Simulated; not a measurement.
# Converging the field response of a Li2S (111) film

Aim: a convergence study of the equivalent conductor thickness of a Li2S (111) film, with the cost of each setting.

Method: plane-wave DFT, PBE, built-in PAW, in the first sound run; inputs show where later runs differ.

### 1. Set-up

The cell holds 9 atoms: 6 Li and 3 S. Its edges and angles: a = 4.045 Å, b = 4.045 Å, c = 26.256 Å, α = 90.0°, β = 90.0°, γ = 120.0°. It derives from Li2S (antifluorite Li2S). Vacuum lies along c.

### 2. Single point, setting first choice

The first choice: the default cutoff of 420 eV, a 6×6×1 mesh, 18 Å of vacuum, 0.1 V/Å and a tight threshold. Each later run changes one input against this one; other functionals and files bring their own cutoffs.

The input, input.yaml:

```yaml
crystal:
  lattice:
    - [4.04465079, 0.0, 0.0]
    - [-2.02232539, 3.50277033, 0.0]
    - [0.0, 0.0, 26.2561088494]
  atoms:
    - { symbol: Li, position: [0.66666667, 0.33333333, 0.3427773724] }
    - { symbol: S, position: [0.33333333, 0.66666667, 0.3742218979] }
    - { symbol: Li, position: [0.0, 0.0, 0.4056664234] }
    - { symbol: Li, position: [0.33333333, 0.66666667, 0.4685554745] }
    - { symbol: S, position: [0.0, 0.0, 0.5] }
    - { symbol: Li, position: [0.66666667, 0.33333333, 0.5314445255] }
    - { symbol: Li, position: [0.0, 0.0, 0.5943335766] }
    - { symbol: S, position: [0.66666667, 0.33333333, 0.6257781021] }
    - { symbol: Li, position: [0.33333333, 0.66666667, 0.6572226276] }
kpoints:
  mp_grid: { grid: [6, 6, 1] }
hamiltonian:
  xc: pbe
scf:
  occupations: { method: fixed }
  convergence: { dr2_threshold: 1.0e-10 }
efield:
  axis: 3
  dipole_correction: true
  ramp_position: 0.97
  ramp_width: 0.06
  amplitude: 0.1
output:
  write_potential: true
  write_density: true
  volumetric_format: npy
```

Run with:

```bash
$ dft run input.yaml --threads 2 --pin off --max-ram 3072MiB --backend cpu --events-out ev --progress --plain --runs-dir out
```

Numbers of over 12 decimals in the logs are rounded to 6 here.

Output:

```text
Engine: dft, aarch64-unknown-linux-gnu
Pseudopotentials: kind: paw
Pseudopotential: Li, paw, valence charge 3, recommended cutoff 420 eV (normal), Li.paw
Pseudopotential: S, paw, valence charge 6, recommended cutoff 420 eV (normal), S.paw
Functional definition: PBE
  parameter kappa = 0.804
  parameter beta = 0.066725
  exchange = pbe_x(kappa = kappa, mu = beta*pi^2/3)
  correlation = pbe_c(beta = beta)
Crystal: 9 atoms, lattice volume = 371.983 Å³
Basis set: ecut = 420 eV, 7299 PW (Γ)
Bands: 27, of which v1, the nominal top of the filled ones, is band 18 counted from 1 (17 counted from 0)
Symmetry: 6 space group operations
k-points: 7 of 36 (time reversal used)
Non-local potential: Li, projectors of the file, l = 0: 3, l = 1: 2, l = 2: 1
Non-local potential: S, projectors of the file, l = 0: 2, l = 1: 2, l = 2: 2
PAW form: soft (Blöchl's): semilocal exchange-correlation on the pseudo side does not see the compensation charge
PAW one-centre angular grid: Li, 110 points (default); XC on 64 Gauss nodes
PAW one-centre angular grid: S, 110 points (default); XC on 64 Gauss nodes
Initial density: superposition of atomic densities (neutral atoms: chi_scale 0, normalization atom, screened)
Initial wavefunctions: pseudopotential atomic-orbital guess
Functional: x = pbe(κ = 0.804, μ = 0.219515), c = pbe(β = 0.066725)
SCF iter   1: F=—  HF=-3948.159607 eV  |F-HF|=—  |Δ(HF+E_count)|=         —  Δρ=2.26e-2  dr2=6.77e0  ethr=3.10e-3  p=0.085 e·Å  D=4.15e-2 V/Å  ΔV_dip=-1.09 eV  dr2_dipole=1.42e-3  V_vac-E_F(+/−)=10.86/9.54 eV  ⟨swp⟩=5.4  Hψ=868  notcnv=0  defer=44
efield: sawtooth ramp at fractional position 0.9700 (set: `efield.ramp_position`, or a place that a band, a saddle search or an elastic batch's reference lends), width 0.0600; the density the first Hamiltonian is built on has a dipole p = 0.085 e·Å; the dipole correction subtracts the counter field D = 4.15e-2 V/Å, which shifts the + side's vacuum level by -1.09 eV against the − side's; the planar-averaged density in the ramp window peaks in size at 3.2e-7 e/Å³
preconditioner: auto → Resta (q_TF=auto, 1.849 Å⁻¹)  ε∞=1.8  [insulator: Δε(μ)=4.438 eV  Ē_g=10.803 eV  n_scr=32 (ndim 8)  ℏωp=9.4 eV  f_vac=0.516  ε∞_Penn≈1.8  vacuum switching on, ρ_ref=8.5e-3 e/Å³]
SCF iter   2: F=—  HF=-3945.945160 eV  |F-HF|=—  |Δ(HF+E_count)|=    2.21e0  Δρ=9.43e-3  dr2=6.13e-1  ethr=3.10e-3  p=0.061 e·Å  D=2.97e-2 V/Å  ΔV_dip=-0.78 eV  dr2_dipole=1.00e-4  V_vac-E_F(+/−)=6.57/4.94 eV  ⟨swp⟩=2.9  Hψ=378  notcnv=0  defer=48  κ⁻¹=1.0e0(r=1)
SCF iter   3: F=—  HF=-3945.847345 eV  |F-HF|=—  |Δ(HF+E_count)|=   9.78e-2  Δρ=4.95e-3  dr2=1.47e-1  ethr=1.70e-3  p=0.067 e·Å  D=3.27e-2 V/Å  ΔV_dip=-0.86 eV  dr2_dipole=3.88e-5  V_vac-E_F(+/−)=5.72/4.17 eV  ⟨swp⟩=3.0  Hψ=225  notcnv=0  defer=49  κ⁻¹=4.0e-2(r=2)
SCF iter   4: F=—  HF=-3945.853230 eV  |F-HF|=—  |Δ(HF+E_count)|=   5.89e-3  Δρ=1.42e-3  dr2=1.18e-2  ethr=4.09e-4  p=0.062 e·Å  D=3.01e-2 V/Å  ΔV_dip=-0.79 eV  dr2_dipole=3.20e-5  V_vac-E_F(+/−)=4.90/3.29 eV  ⟨swp⟩=3.6  Hψ=265  notcnv=0  defer=49  κ⁻¹=7.6e-3(r=3)
SCF iter   5: F=—  HF=-3945.858944 eV  |F-HF|=—  |Δ(HF+E_count)|=   5.71e-3  Δρ=4.81e-4  dr2=8.62e-4  ethr=3.28e-5  p=0.065 e·Å  D=3.16e-2 V/Å  ΔV_dip=-0.83 eV  dr2_dipole=1.42e-6  V_vac-E_F(+/−)=4.78/3.21 eV  ⟨swp⟩=2.3  Hψ=322  notcnv=0  defer=49  κ⁻¹=2.3e-4(r=4)
SCF iter   6: F=—  HF=-3945.860078 eV  |F-HF|=—  |Δ(HF+E_count)|=   1.13e-3  Δρ=1.25e-4  dr2=7.65e-5  ethr=2.40e-6  p=0.064 e·Å  D=3.12e-2 V/Å  ΔV_dip=-0.82 eV  dr2_dipole=2.39e-6  V_vac-E_F(+/−)=4.77/3.18 eV  ⟨swp⟩=2.9  Hψ=279  notcnv=0  defer=49  κ⁻¹=2.2e-5(r=5)
SCF iter   7: F=—  HF=-3945.860134 eV  |F-HF|=—  |Δ(HF+E_count)|=   5.63e-5  Δρ=4.95e-5  dr2=9.16e-6  ethr=2.12e-7  p=0.065 e·Å  D=3.16e-2 V/Å  ΔV_dip=-0.83 eV  dr2_dipole=2.56e-7  V_vac-E_F(+/−)=4.78/3.20 eV  ⟨swp⟩=2.0  Hψ=242  notcnv=0  defer=49  κ⁻¹=3.0e-6(r=6)
SCF iter   8: F=—  HF=-3945.860147 eV  |F-HF|=—  |Δ(HF+E_count)|=   1.28e-5  Δρ=1.38e-5  dr2=1.82e-6  ethr=2.54e-8  p=0.065 e·Å  D=3.15e-2 V/Å  ΔV_dip=-0.83 eV  dr2_dipole=1.33e-9  V_vac-E_F(+/−)=4.78/3.20 eV  ⟨swp⟩=2.0  Hψ=248  notcnv=0  defer=46  κ⁻¹=2.0e-7(r=7)
SCF iter   9: F=—  HF=-3945.860164 eV  |F-HF|=—  |Δ(HF+E_count)|=   1.76e-5  Δρ=4.90e-6  dr2=9.93e-8  ethr=5.04e-9  p=0.065 e·Å  D=3.15e-2 V/Å  ΔV_dip=-0.83 eV  dr2_dipole=4.16e-10  V_vac-E_F(+/−)=4.78/3.20 eV  ⟨swp⟩=2.0  Hψ=252  notcnv=0  defer=40  κ⁻¹=2.7e-8(r=8)
SCF iter  10: F=—  HF=-3945.860165 eV  |F-HF|=—  |Δ(HF+E_count)|=   2.08e-7  Δρ=2.20e-6  dr2=7.62e-8  ethr=2.76e-10  p=0.065 e·Å  D=3.15e-2 V/Å  ΔV_dip=-0.83 eV  dr2_dipole=8.38e-11  V_vac-E_F(+/−)=4.78/3.20 eV  ⟨swp⟩=2.0  Hψ=253  notcnv=0  defer=40  κ⁻¹=1.0e-7(r=8)
SCF iter  11: F=—  HF=-3945.860165 eV  |F-HF|=—  |Δ(HF+E_count)|=   6.83e-9  Δρ=4.03e-7  dr2=3.81e-10  ethr=2.12e-10  p=0.065 e·Å  D=3.15e-2 V/Å  ΔV_dip=-0.83 eV  dr2_dipole=2.52e-14  V_vac-E_F(+/−)=4.78/3.20 eV  ⟨swp⟩=2.0  Hψ=232  notcnv=0  defer=40  κ⁻¹=1.5e-8(r=8)
SCF iter  12: F=-3945.860165 eV  HF=-3945.860165 eV  |F-HF|=1.63e-10  |Δ(HF+E_count)|=  8.10e-10  Δρ=1.78e-7  dr2=7.37e-11  ethr=1.00e-12  p=0.065 e·Å  D=3.15e-2 V/Å  ΔV_dip=-0.83 eV  dr2_dipole=1.41e-13  V_vac-E_F(+/−)=4.78/3.20 eV  ⟨swp⟩=17.9  Hψ=1197  notcnv=0
SCF 1 converged in 12 iterations: F = -3945.860165 eV  dr2 = 7.37e-11
  greatest PAW one-centre occupation: 1.000 electrons in one spin orbital (limit 2), on the Li atom at site 0 (counted from 0), in its partial waves of l = 0
WARN: The output density's exchange-correlation potential varies sharply where the density is thin. Do not read a vacuum level from v_tot or v_xc, or from such a field of the output density. On a cell that repeats whose density bears no net charge and no dipole along the vacuum's axis use v_es (v_loc + v_h of the components); under efield.dipole_correction with no amplitude use v_es + v_field, which holds any externa [...]
SCF converged after 12 iterations
Stability not checked: this state was not tested for a lower state beside it, because the mixer in use, unlike msr1, does not test its closes by its own steps (another_mixer; see scf.mixing.algorithm and scf.lower_state_search)
Free energy (F): -3945.860165 eV
Harris-Foulkes:  -3945.860165 eV  (|F-HF|=1.63e-10)
Internal energy: -3945.860165 eV  (E = F + TS)
E sigma→0 (E₀):  -3945.860165 eV
Fermi energy:    -1.638517 eV
Dipole field:    D = 0.031487 V/Å  (p = 0.064728 e·Å, saw-weighted, corrected)
Work function:   not extracted (applied field tilts the vacuum); planar V_es + V_field profile in the machine report
Levels:          The Fermi level and band energies are counted from a zero that moves with the ramp; work functions are not
--- Per-component energies (eV) ---
  E_band       = -676.881283
  E_kinetic    = 454.844451
  E_local      = -15596.081701  (includes V_loc(G=0)·N_el)
  E_nonlocal   = -114.524758
  E_hartree    = 7509.975810
  E_xc         = -359.116763
  E_vxc        = -349.651566  (∫ρ·V_xc dr)
  E_paw        = -1927.342587  (= ΣΔE_a)
  E_vpaw       = -91.415242  (= ΣTr[D̂ρ^β])
  E_aug_tail   = 0.000157  (compensation charges beyond the density's cutoff)
  E_efield     = -0.005454  (sawtooth field / dipole correction)
  E_vefield    = -0.004435  (∫n·V_field dr)
  E_ewald      = 6086.390680
  E_smearing   = -0.000000  (= −TS)
  E_closure    = 0.000000  (closes the sum)
  Σ components = -3945.860165   (vs F -3945.860165, Δ=0.00e0)
--- Band table (eV; the first three rows and the last of 7) ---
  k-point 0: bands = [... 14 lower, -1.8422, -1.8422, -1.6385, -1.6385, 1.1674, 1.6567, 2.1979, 3.1181, ... 5 higher]
  k-point 1: bands = [... 14 lower, -2.2670, -2.0544, -1.9885, -1.7890, 1.4769, 1.9505, 2.5385, 3.4895, ... 5 higher]
  k-point 2: bands = [... 14 lower, -2.6086, -2.4179, -2.0885, -2.0842, 2.1963, 2.5597, 2.9888, 3.5037, ... 5 higher]
  k-point 6: bands = [... 14 lower, -3.1506, -2.6560, -2.5243, -2.3805, 3.3901, 3.5571, 3.9070, 4.3603, ... 5 higher]
```

Wall time 4 s (2 threads of Arm Neoverse V2, shared host); peak memory 0.46 GiB; 7.8 s of CPU time.

Numbers from this step:

| Quantity | Value |
| --- | --- |
| gap on the k-mesh | 2.806 eV |
| dipole along the normal | 0.06473 e·Å |
| equivalent conductor thickness p/(ε₀AE) | 8.267 Å |

Running mean over 3.302 Å of the planar mean, with the applied field; the ramp of the sawtooth is left out. Table of electron's electrostatic potential energy less the highest filled level by z:

z (Å), electron's electrostatic potential energy less the highest filled level (eV) and a bar from the least value:
```
      3.5       3.47 ########################
      4.0       3.52 ########################
      4.5       3.57 ########################
      5.0       3.62 ########################
      5.5       3.66 #########################
      6.0       3.69 #########################
      6.5       3.68 #########################
      7.0       3.50 ########################
      7.5       2.89 ####################
      8.0       1.85 ##############
      8.5       0.73 ########
      9.0      -0.20 ###
      9.5      -0.64 
     10.0      -0.70 
     10.5      -0.68 
     11.0      -0.64 
     11.5      -0.61 #
     12.0      -0.59 #
     12.5      -0.57 #
     13.0      -0.55 #
     13.5      -0.54 #
     14.0      -0.53 #
     14.5      -0.53 #
     15.0      -0.53 #
     15.5      -0.54 #
     16.0      -0.55 #
     16.5      -0.54 #
     17.0      -0.29 ##
     17.5       0.41 ######
     18.0       1.54 #############
     18.5       2.70 ###################
     19.0       3.63 #########################
     19.5       4.09 ###########################
     20.0       4.25 ############################
     20.5       4.33 #############################
     21.0       4.39 #############################
     21.5       4.45 #############################
     22.0       4.50 #############################
     22.5       4.55 ##############################
     23.0       4.60 ##############################
```

The dipole corresponds to a conductor 8.267 Å thick.

### 3. Run, box 26.3 Å

input.yaml: that of step 2 with these lines changed.

```diff
@@ -28,2 +28,4 @@
   amplitude: 0.1
+basis:
+  ecutwfc: "250 eV"
 output:
```

Output:

```text
Warning: basis.ecutwfc = 250 eV is below the records' recommended 420 eV, and the density's cutoff is lower with it unless basis.ecutrho_ratio is high enough to keep the records' density cutoff: compare with a run at a higher cutoff
[...]
Crystal: 9 atoms, lattice volume = 371.983 Å³
Basis set: ecut = 250 eV, 3319 PW (Γ)
[...]
k-point 0: bands = [... 14 lower, -1.8454, -1.8454, -1.6419, -1.6419, 1.1619, 1.6546, 2.1555, 3.1103, ... 5 higher]
  k-point 1: bands = [... 14 lower, -2.2692, -2.0574, -1.9912, -1.7920, 1.4719, 1.9493, 2.4954, 3.4675, ... 5 higher]
  k-point 2: bands = [... 14 lower, -2.6107, -2.4208, -2.0909, -2.0874, 2.1964, 2.5622, 2.9899, 3.4712, ... 5 higher]
  k-point 6: bands = [... 14 lower, -3.1519, -2.6587, -2.5270, -2.3828, 3.3970, 3.5649, 3.9152, 4.3655, ... 5 higher]
[key lines of the parts left out:]
SCF converged after 12 iterations
Free energy (F): -3945.471528 eV
Fermi energy:    -1.641923 eV
Dipole field:    D = 0.031465 V/Å  (p = 0.064682 e·Å, saw-weighted, corrected)
```

It took 2 s on 2 threads; peak memory 0.34 GiB; 3.9 s of CPU time.

The dipole corresponds to a conductor 8.261 Å thick, -0.07 % from the first choice, at 0.50 times its CPU time.

### 4. Run, box 26.3 Å (run 2)

input.yaml: that of step 3 with these lines changed.

```diff
@@ -29,3 +29,3 @@
 basis:
-  ecutwfc: "250 eV"
+  ecutwfc: "330 eV"
 output:
```

Output:

```text
[...]
Crystal: 9 atoms, lattice volume = 371.983 Å³
Basis set: ecut = 330 eV, 4967 PW (Γ)
Bands: 27, of which v1, the nominal top of the filled ones, is band 18 counted from 1 (17 counted from 0)
Symmetry: 6 space group operations
k-points: 7 of 36 (time reversal used)
[...]
k-point 0: bands = [... 14 lower, -1.8424, -1.8424, -1.6387, -1.6387, 1.1670, 1.6564, 2.2024, 3.1194, ... 5 higher]
  k-point 1: bands = [... 14 lower, -2.2671, -2.0546, -1.9886, -1.7892, 1.4765, 1.9501, 2.5431, 3.4915, ... 5 higher]
  k-point 2: bands = [... 14 lower, -2.6087, -2.4181, -2.0885, -2.0844, 2.1963, 2.5599, 2.9893, 3.5069, ... 5 higher]
  k-point 6: bands = [... 14 lower, -3.1508, -2.6559, -2.5244, -2.3807, 3.3908, 3.5578, 3.9078, 4.3609, ... 5 higher]
[key lines of the parts left out:]
SCF converged after 12 iterations
Free energy (F): -3945.847768 eV
Fermi energy:    -1.638721 eV
Dipole field:    D = 0.031488 V/Å  (p = 0.064731 e·Å, saw-weighted, corrected)
```

Elapsed: 3 s, on 2 threads; peak memory 0.38 GiB; 5.8 s of CPU time.

The dipole corresponds to a conductor 8.268 Å thick, +0.00 % from the first choice, at 0.75 times its CPU time.

### 5. Single point, box 26.3 Å

input.yaml: that of step 4 with these lines changed.

```diff
@@ -29,3 +29,3 @@
 basis:
-  ecutwfc: "330 eV"
+  ecutwfc: "600 eV"
 output:
```

Output:

```text
[...]
Crystal: 9 atoms, lattice volume = 371.983 Å³
Basis set: ecut = 600 eV, 12225 PW (Γ)
Bands: 27, of which v1, the nominal top of the filled ones, is band 18 counted from 1 (17 counted from 0)
Symmetry: 6 space group operations
k-points: 7 of 36 (time reversal used)
[...]
k-point 0: bands = [... 14 lower, -1.8423, -1.8423, -1.6385, -1.6385, 1.1662, 1.6554, 2.2172, 3.1242, ... 5 higher]
  k-point 1: bands = [... 14 lower, -2.2669, -2.0545, -1.9885, -1.7890, 1.4756, 1.9492, 2.5581, 3.4992, ... 5 higher]
  k-point 2: bands = [... 14 lower, -2.6087, -2.4180, -2.0884, -2.0842, 2.1954, 2.5589, 2.9888, 3.5165, ... 5 higher]
  k-point 6: bands = [... 14 lower, -3.1507, -2.6557, -2.5244, -2.3807, 3.3899, 3.5569, 3.9068, 4.3599, ... 5 higher]
[key lines of the parts left out:]
SCF converged after 12 iterations
Free energy (F): -3945.861504 eV
Fermi energy:    -1.638513 eV
Dipole field:    D = 0.031488 V/Å  (p = 0.064731 e·Å, saw-weighted, corrected)
```

The job ended after 7.4 s (2 threads; peak memory 0.63 GiB; 14 s of CPU time).

The dipole corresponds to a conductor 8.268 Å thick, +0.00 % from the first choice, at 1.9 times its CPU time.

### 6. Run, box 26.3 Å (run 3)

input.yaml: that of step 5 with these lines changed.

```diff
@@ -16,3 +16,3 @@
 kpoints:
-  mp_grid: { grid: [6, 6, 1] }
+  mp_grid: { grid: [1, 1, 1] }
 hamiltonian:
@@ -28,4 +28,2 @@
   amplitude: 0.1
-basis:
-  ecutwfc: "600 eV"
 output:
```

Output:

```text
[...]
Crystal: 9 atoms, lattice volume = 371.983 Å³
Basis set: ecut = 420 eV, 7299 PW (Γ)
Bands: 27, of which v1, the nominal top of the filled ones, is band 18 counted from 1 (17 counted from 0)
Symmetry: 6 space group operations
k-points: 1
[...]
Internal energy: -3935.367305 eV  (E = F + TS)
E sigma→0 (E₀):  -3935.367305 eV
Fermi energy:    -1.719673 eV
Dipole field:    D = 0.037126 V/Å  (p = 0.076320 e·Å, saw-weighted, corrected)
Work function:   not extracted (applied field tilts the vacuum); planar V_es + V_field profile in the machine report
[...]
--- Band table (eV) ---
  k-point 0: bands = [... 14 lower, -1.8873, -1.8873, -1.7197, -1.7197, 1.1713, 1.5579, 2.5484, 2.9747, ... 5 higher]
[key lines of the parts left out:]
SCF converged after 13 iterations
Free energy (F): -3935.367305 eV
```

Run time: 1.1 s. Hardware: 2 threads; peak memory 0.34 GiB; 2 s of CPU time.

The dipole corresponds to a conductor 9.748 Å thick, +17.91 % from the first choice, at 0.26 times its CPU time.

### 7. Single point, box 26.3 Å (run 2)

input.yaml: that of step 6 with these lines changed.

```diff
@@ -16,3 +16,3 @@
 kpoints:
-  mp_grid: { grid: [1, 1, 1] }
+  mp_grid: { grid: [2, 2, 1] }
 hamiltonian:
```

Output:

```text
[...]
Crystal: 9 atoms, lattice volume = 371.983 Å³
Basis set: ecut = 420 eV, 7299 PW (Γ)
Bands: 27, of which v1, the nominal top of the filled ones, is band 18 counted from 1 (17 counted from 0)
Symmetry: 6 space group operations
k-points: 2 of 4
[...]
Fermi energy:    -1.544470 eV
Dipole field:    D = 0.032226 V/Å  (p = 0.066248 e·Å, saw-weighted, corrected)
Work function:   not extracted (applied field tilts the vacuum); planar V_es + V_field profile in the machine report
[...]
--- Band table (eV) ---
  k-point 0: bands = [... 14 lower, -1.7425, -1.7425, -1.5445, -1.5445, 1.1798, 1.6634, 2.2109, 3.1615, ... 5 higher]
  k-point 1: bands = [... 14 lower, -2.5102, -2.4859, -2.1369, -2.0767, 2.1082, 2.8573, 3.5791, 3.9327, ... 5 higher]
[key lines of the parts left out:]
SCF converged after 12 iterations
Free energy (F): -3945.004749 eV
```

Elapsed: 1.2 s, on 2 threads; peak memory 0.43 GiB.

The dipole corresponds to a conductor 8.461 Å thick, +2.35 % from the first choice, at 0.28 times its CPU time.

### 8. Single point, box 26.3 Å (run 3)

input.yaml: that of step 7 with these lines changed.

```diff
@@ -16,3 +16,3 @@
 kpoints:
-  mp_grid: { grid: [2, 2, 1] }
+  mp_grid: { grid: [3, 3, 1] }
 hamiltonian:
```

Output:

```text
[...]
Crystal: 9 atoms, lattice volume = 371.983 Å³
Basis set: ecut = 420 eV, 7299 PW (Γ)
Bands: 27, of which v1, the nominal top of the filled ones, is band 18 counted from 1 (17 counted from 0)
Symmetry: 6 space group operations
k-points: 3 of 9 (time reversal used)
[...]
--- Band table (eV) ---
  k-point 0: bands = [... 14 lower, -1.8268, -1.8268, -1.6228, -1.6228, 1.1694, 1.6583, 2.1998, 3.1252, ... 5 higher]
  k-point 1: bands = [... 14 lower, -2.5961, -2.4039, -2.0745, -2.0695, 2.1988, 2.5623, 2.9933, 3.5063, ... 5 higher]
  k-point 2: bands = [... 14 lower, -3.1381, -2.6428, -2.5110, -2.3680, 3.3935, 3.5607, 3.9114, 4.3650, ... 5 higher]
[key lines of the parts left out:]
SCF converged after 12 iterations
Free energy (F): -3945.771696 eV
Fermi energy:    -1.622810 eV
Dipole field:    D = 0.031546 V/Å  (p = 0.064850 e·Å, saw-weighted, corrected)
```

Wall time 2.2 s (2 threads); peak memory 0.43 GiB.

The dipole corresponds to a conductor 8.283 Å thick, +0.19 % from the first choice, at 0.53 times its CPU time.

### 9. Single point, box 26.3 Å (run 4)

input.yaml: that of step 8 with these lines changed.

```diff
@@ -16,3 +16,3 @@
 kpoints:
-  mp_grid: { grid: [3, 3, 1] }
+  mp_grid: { grid: [12, 12, 1] }
 hamiltonian:
```

Output:

```text
[...]
Crystal: 9 atoms, lattice volume = 371.983 Å³
Basis set: ecut = 420 eV, 7299 PW (Γ)
Bands: 27, of which v1, the nominal top of the filled ones, is band 18 counted from 1 (17 counted from 0)
Symmetry: 6 space group operations
k-points: 19 of 144 (time reversal used)
[...]
k-point 0: bands = [... 14 lower, -1.8424, -1.8424, -1.6387, -1.6387, 1.1674, 1.6567, 2.1979, 3.1180, ... 5 higher]
  k-point 1: bands = [... 14 lower, -1.9402, -1.9016, -1.8230, -1.6781, 1.2501, 1.7351, 2.2858, 3.2507, ... 5 higher]
  k-point 2: bands = [... 14 lower, -2.2671, -2.0546, -1.9887, -1.7892, 1.4768, 1.9504, 2.5385, 3.4894, ... 5 higher]
  k-point 18: bands = [... 14 lower, -3.1508, -2.6562, -2.5244, -2.3807, 3.3901, 3.5570, 3.9069, 4.3602, ... 5 higher]
[key lines of the parts left out:]
SCF converged after 12 iterations
Free energy (F): -3945.860547 eV
Fermi energy:    -1.638726 eV
Dipole field:    D = 0.031488 V/Å  (p = 0.064731 e·Å, saw-weighted, corrected)
```

Elapsed: 11 s, on 2 threads; peak memory 0.55 GiB.

The dipole corresponds to a conductor 8.268 Å thick, +0.00 % from the first choice, at 2.9 times its CPU time.

(Part 1 of 3 ends here.)

[Logs are printed without paths, hosts, clocks, repeated set-up lines and the standing remarks that a program may print on its own settings, such as how far it seeks lower states.]

[Hosts, paths, dates, database ids (printed as entryN), source tags and the programs' standing remarks are cut or masked in the printed files.]

[Maps of the electrostatic potential energy from the program leave out the sawtooth potential of an applied field or a dipole correction, so their vacuum need not be flat; planar profiles and work functions include it.]
